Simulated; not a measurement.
# Simulated STM of Cu(111)-(2x2)-Te, top site, part 4 of 4

Aim: Tersoff-Hamann images and vacuum spectra of Cu(111)-(2x2)-Te, top site.

Plane-wave DFT, PBEsol, built-in PAW (the session's first sound run).

So far, work function, upper face (eV): step 2 (relaxing the slab, PBEsol) 4.89; step 3 (images and spectra, PBEsol) 4.87; step 4 (another functional: hamiltonian.xc = "pbe") 4.83; step 5 (another functional: hamiltonian.xc = "lda") 5.06.

**7. A changed input**

Level of this step: plane-wave DFT, PBEsol, built-in PAW; Tersoff-Hamann images.

Another changed input: it repeats the earlier run that gave the images with crystal.symmetry to detect: false and basis.ecutwfc to 400 eV; its output block differs too.

Contents of input.yaml:

```yaml
crystal:
  lattice:
    - [5.1053109602, 0.0, 0.0]
    - [2.5526554801, 4.4213289857, 0.0]
    - [0.0, 0.0, 26.0061739527]
  atoms:
    - { symbol: Cu, position: [0.0, 0.0, 0.3268454643] }
    - { symbol: Cu, position: [0.0, 0.5, 0.3268454643] }
    - { symbol: Cu, position: [0.5, 0.0, 0.3268454643] }
    - { symbol: Cu, position: [0.5, 0.5, 0.3268454643] }
    - { symbol: Cu, position: [0.1666666667, 0.1666666667, 0.4069892977] }
    - { symbol: Cu, position: [0.1666666667, 0.6666666667, 0.4069892977] }
    - { symbol: Cu, position: [0.6666666667, 0.1666666667, 0.4069892977] }
    - { symbol: Cu, position: [0.6666666667, 0.6666666667, 0.4069892977] }
    - { symbol: Cu, position: [0.3333333333, 0.3333333333, 0.4872848241] }
    - { symbol: Cu, position: [0.3419338251, 0.8290330874, 0.4840995919] }
    - { symbol: Cu, position: [0.8290330874, 0.3419338251, 0.4840995919] }
    - { symbol: Cu, position: [0.8290330874, 0.8290330874, 0.4840995919] }
    - { symbol: Cu, position: [0.0, 0.0, 0.554343208] }
    - { symbol: Cu, position: [-0.0016506404, 0.5008253202, 0.5670548095] }
    - { symbol: Cu, position: [0.5008253202, -0.0016506404, 0.5670548095] }
    - { symbol: Cu, position: [0.5008253202, 0.5008253202, 0.5670548095] }
    - { symbol: Te, position: [0.0, 0.0, 0.6443018796] }
  symmetry: { detect: false }
kpoints:
  mp_grid: { grid: [12, 12, 1] }
hamiltonian:
  xc: pbesol
scf:
  occupations: { method: fermi_dirac, width: 0.05 }
  convergence: { dr2_threshold: 1.0e-09 }
  n_extra_bands: 33
efield:
  axis: 3
  dipole_correction: true
  ramp_position: 0.97
  ramp_width: 0.06
output:
  band_densities: [{ e_range: [-1.0, 0] }, { e_range: [0, 1.0] }]
  write_potential: true
  write_density: true
  volumetric_format: npy
basis:
  ecutwfc: "400 eV"
```

The run is started by

```bash
$ dft run input.yaml --threads 4 --pin off --max-ram 12288MiB --backend cpu --events-out ev --progress --plain --runs-dir out
```

Numbers of over 12 decimals in the logs are rounded to 6 here.

Log:

```text
Warning: basis.ecutwfc = 400 eV is below the records' recommended 420 eV, and the density's cutoff is lower with it unless basis.ecutrho_ratio is high enough to keep the records' density cutoff: compare with a run at a higher cutoff
[...]
Crystal: 17 atoms, lattice volume = 587.018 Å³
Basis set: ecut = 400 eV, 10627 PW (Γ)
Bands: 193, of which v1, the nominal top of the filled ones, is band 160 counted from 1 (159 counted from 0)
Symmetry: 1 space group operations
k-points: 74 of 144 (time reversal used)
[...]
SCF iter   1: F=—  HF=-112317.810659 eV  |F-HF|=—  |Δ(HF+E_count)|=         —  Δρ=1.10e-2  dr2=4.26e-1  ethr=1.77e-3  p=-0.010 e·Å  D=-2.98e-3 V/Å  ΔV_dip=0.08 eV  dr2_dipole=1.09e-4  V_vac-E_F(+/−)=4.93/4.86 eV  ⟨swp⟩=7.0  Hψ=58749  notcnv=0  defer=1266
[...]
SCF iter  14: F=-112317.732379 eV  HF=-112317.732379 eV  |F-HF|=2.17e-9  |Δ(HF+E_count)|=   1.69e-9  Δρ=3.41e-7  dr2=6.37e-10  ethr=1.00e-12  p=0.005 e·Å  D=1.43e-3 V/Å  ΔV_dip=-0.04 eV  dr2_dipole=7.48e-12  V_vac-E_F(+/−)=4.87/4.91 eV  ⟨swp⟩=16.8  Hψ=65492  notcnv=0
SCF 1 converged in 14 iterations: F = -112317.732379 eV  dr2 = 6.37e-10
[...]
SCF converged after 14 iterations
Free energy (F): -112317.732379 eV
[...]
Internal energy: -112317.673177 eV  (E = F + TS)
E sigma→0 (E₀):  -112317.702778 eV
Entropy (-TS):   -0.059201 eV (-3.482 meV/atom)
Fermi energy:    2.791604 eV
Dipole field:    D = 0.001430 V/Å  (p = 0.004638 e·Å, saw-weighted, corrected)
Work function:   Φ+ = 4.8709 eV   Φ− = 4.9081 eV
[...]
--- Band table (eV; the first three rows and the last of 74) ---
  k-point 0: bands = [... 156 lower, 2.2174, 2.5299, 2.7975, 2.7975, 3.5267, 3.7360, 3.7360, 3.9742, ... 29 higher]
  k-point 1: bands = [... 156 lower, 2.2558, 2.4533, 2.6362, 2.7799, 3.1343, 3.4708, 3.6368, 3.9915, ... 29 higher]
  k-point 2: bands = [... 156 lower, 1.8801, 2.3996, 2.6285, 2.7434, 2.7743, 3.2566, 3.5389, 3.8687, ... 29 higher]
  k-point 73: bands = [... 156 lower, 1.9983, 2.3230, 2.5711, 2.7139, 2.7189, 3.2311, 3.5168, 4.1845, ... 29 higher]
--- Band densities, each state counted as filled ---
  window                                       electrons  max residual (eV)  cut levels
  e_range: [-1, 0]                              7.208333             3.9e-6           0
  e_range: [0, 1]                               5.097222             3.8e-4           0
```

Wall time 8.8 min (4 threads of Arm Neoverse V1, shared host); peak memory 7.7 GiB; 35 min of CPU time.

Numbers from this step:

* energy at zero smearing: -112317.7028 eV
* work function, upper face: 4.871 eV
* work function, lower face: 4.908 eV
* dipole along the normal: 0.004638 e·Å
* decay constant at -1 V: 1.305 Å⁻¹
* decay constant at +1 V: 1.193 Å⁻¹
* step between the vacuum levels: -0.03719 eV

Tip height over the top atom over a1 and a2. Constant current at the density 3.580e-04 e/Å^3, sample bias -1 V.

Values in Å, 12 rows by 16 columns, each cell a mean:
```
2.85 2.85 2.83 2.77 2.69 2.58 2.42 2.24 2.07 2.08 2.22 2.40 2.56 2.68 2.77 2.82
2.80 2.82 2.80 2.77 2.70 2.60 2.47 2.30 2.09 1.99 2.06 2.24 2.42 2.56 2.67 2.75
2.67 2.71 2.72 2.70 2.65 2.58 2.46 2.31 2.10 1.92 1.86 1.97 2.16 2.34 2.49 2.59
2.52 2.57 2.60 2.60 2.57 2.51 2.41 2.28 2.10 1.91 1.78 1.79 1.93 2.12 2.28 2.41
2.26 2.33 2.38 2.40 2.39 2.35 2.29 2.20 2.07 1.96 1.88 1.84 1.87 1.94 2.04 2.15
2.09 2.13 2.16 2.18 2.19 2.17 2.14 2.10 2.06 2.05 2.05 2.06 2.06 2.06 2.06 2.07
2.19 2.10 2.02 1.96 1.92 1.91 1.94 2.00 2.09 2.18 2.26 2.31 2.34 2.34 2.32 2.27
2.40 2.30 2.16 2.01 1.87 1.78 1.82 1.95 2.13 2.27 2.38 2.46 2.51 2.53 2.52 2.48
2.63 2.54 2.43 2.28 2.09 1.91 1.84 1.94 2.15 2.33 2.47 2.57 2.64 2.68 2.69 2.68
2.75 2.69 2.60 2.47 2.31 2.12 1.97 1.97 2.14 2.33 2.49 2.61 2.70 2.75 2.78 2.78
2.84 2.80 2.74 2.65 2.52 2.35 2.17 2.05 2.11 2.28 2.46 2.60 2.71 2.78 2.83 2.85
2.87 2.85 2.80 2.73 2.62 2.48 2.31 2.14 2.08 2.20 2.38 2.54 2.67 2.76 2.83 2.86
```
Columns: a1 from 0 to 0.944; rows upwards: a2 from 0 to 0.944.

Tip height over the top atom over a1 and a2. Constant current at the density 2.827e-04 e/Å^3, sample bias +1 V.

Values in Å, 12 rows by 16 columns, each cell a mean:
```
2.86 2.86 2.83 2.78 2.69 2.58 2.43 2.25 2.09 2.10 2.24 2.41 2.56 2.68 2.77 2.83
2.80 2.82 2.81 2.77 2.70 2.61 2.47 2.31 2.11 2.01 2.08 2.25 2.42 2.57 2.68 2.75
2.68 2.71 2.72 2.70 2.66 2.58 2.47 2.32 2.12 1.95 1.90 2.00 2.18 2.35 2.49 2.60
2.52 2.58 2.60 2.60 2.57 2.51 2.42 2.29 2.12 1.94 1.83 1.84 1.97 2.13 2.29 2.42
2.27 2.34 2.38 2.40 2.39 2.36 2.29 2.21 2.09 1.99 1.92 1.88 1.91 1.97 2.06 2.17
2.11 2.14 2.17 2.19 2.19 2.18 2.15 2.12 2.08 2.07 2.07 2.08 2.09 2.09 2.08 2.09
2.20 2.12 2.04 1.97 1.94 1.93 1.96 2.01 2.11 2.19 2.27 2.32 2.35 2.35 2.33 2.28
2.41 2.30 2.17 2.02 1.89 1.81 1.85 1.97 2.14 2.28 2.38 2.46 2.51 2.53 2.52 2.48
2.63 2.55 2.43 2.28 2.10 1.93 1.86 1.96 2.16 2.33 2.47 2.57 2.64 2.69 2.70 2.68
2.75 2.69 2.60 2.48 2.32 2.13 1.99 1.99 2.15 2.34 2.49 2.61 2.70 2.76 2.78 2.78
2.84 2.81 2.74 2.65 2.52 2.36 2.18 2.06 2.12 2.29 2.46 2.60 2.71 2.79 2.83 2.85
2.87 2.85 2.81 2.73 2.63 2.49 2.32 2.15 2.10 2.21 2.39 2.55 2.67 2.77 2.83 2.86
```
Columns: a1 from 0 to 0.944; rows upwards: a2 from 0 to 0.944.

| quantity | this run | earlier run | difference |
| --- | --- | --- | --- |
| work function, upper face (eV) | 4.871 | 4.871 | -1.9e-5 |
| work function, lower face (eV) | 4.908 | 4.908 | 9.1e-5 |
| dipole along the normal (e·Å) | 0.004638 | 0.004624 | 1.4e-5 |
| decay constant at -1 V (Å⁻¹) | 1.305 | 1.305 | 8.9e-6 |
| corrugation at -1 V, setpoint from 2.5 Å (Å) | 1.146 | 1.146 | -4.9e-5 |
| decay constant at +1 V (Å⁻¹) | 1.193 | 1.193 | 1.2e-4 |
| corrugation at +1 V, setpoint from 2.5 Å (Å) | 1.096 | 1.096 | -3.9e-5 |

Nothing in the table moves by 0.01 in its unit (for the dipole 0.5 % and 5e-5 e·Å).

**8. Outcome**

| Property | Result |
| --- | --- |
| work function | 4.87 eV |
| filled states, sample bias -0.3 V, setpoint the mean density at 2.5 Å | corrugation 1.3 Å, highest over Te |
| filled states, sample bias -0.3 V, setpoint the mean density at 4 Å | corrugation 0.62 Å, highest over Te |
| filled states, sample bias -1 V, setpoint the mean density at 2.5 Å | corrugation 1.1 Å, highest over Te |
| filled states, sample bias -1 V, setpoint the mean density at 4 Å | corrugation 0.54 Å, highest over Te |
| filled states, sample bias -2 V, setpoint the mean density at 2.5 Å | corrugation 1.1 Å, highest over Te |
| filled states, sample bias -2 V, setpoint the mean density at 4 Å | corrugation 0.52 Å, highest over Te |
| empty states, sample bias +0.3 V, setpoint the mean density at 2.5 Å | corrugation 1.2 Å, highest over Te |
| empty states, sample bias +0.3 V, setpoint the mean density at 4 Å | corrugation 0.54 Å, highest over Te |
| empty states, sample bias +1 V, setpoint the mean density at 2.5 Å | corrugation 1.1 Å, highest over Te |
| empty states, sample bias +1 V, setpoint the mean density at 4 Å | corrugation 0.48 Å, highest over Te |
| empty states, sample bias +2 V, setpoint the mean density at 2.5 Å | corrugation 0.99 Å, highest over Te |
| empty states, sample bias +2 V, setpoint the mean density at 4 Å | corrugation 0.39 Å, highest over Te |

In words: The bright spots lie over Te in the filled states and over Te in the empty states, with corrugations from 0.39 to 1.3 Å. Between 3 and 5 Å the density falls as exp(−2κz) with κ from 1.03 to 1.32 Å⁻¹, so the current drops by a factor of 7.8 to 14 per ångström. The Tersoff-Hamann model takes an s-wave tip and leaves out forces between tip and sample. Images nearer than 3 Å are at the edge of what it can describe. The in-plane cell was held at the value typed in, not relaxed. Spin-orbit coupling is left out, which matters for the bands of elements this heavy.

[Logs are printed without paths, hosts, clocks, repeated set-up lines and the standing remarks that a program may print on its own settings, such as how far it seeks lower states.]

[Hosts, paths, dates, database ids (printed as entryN), source tags and the programs' standing remarks are cut or masked in the printed files.]
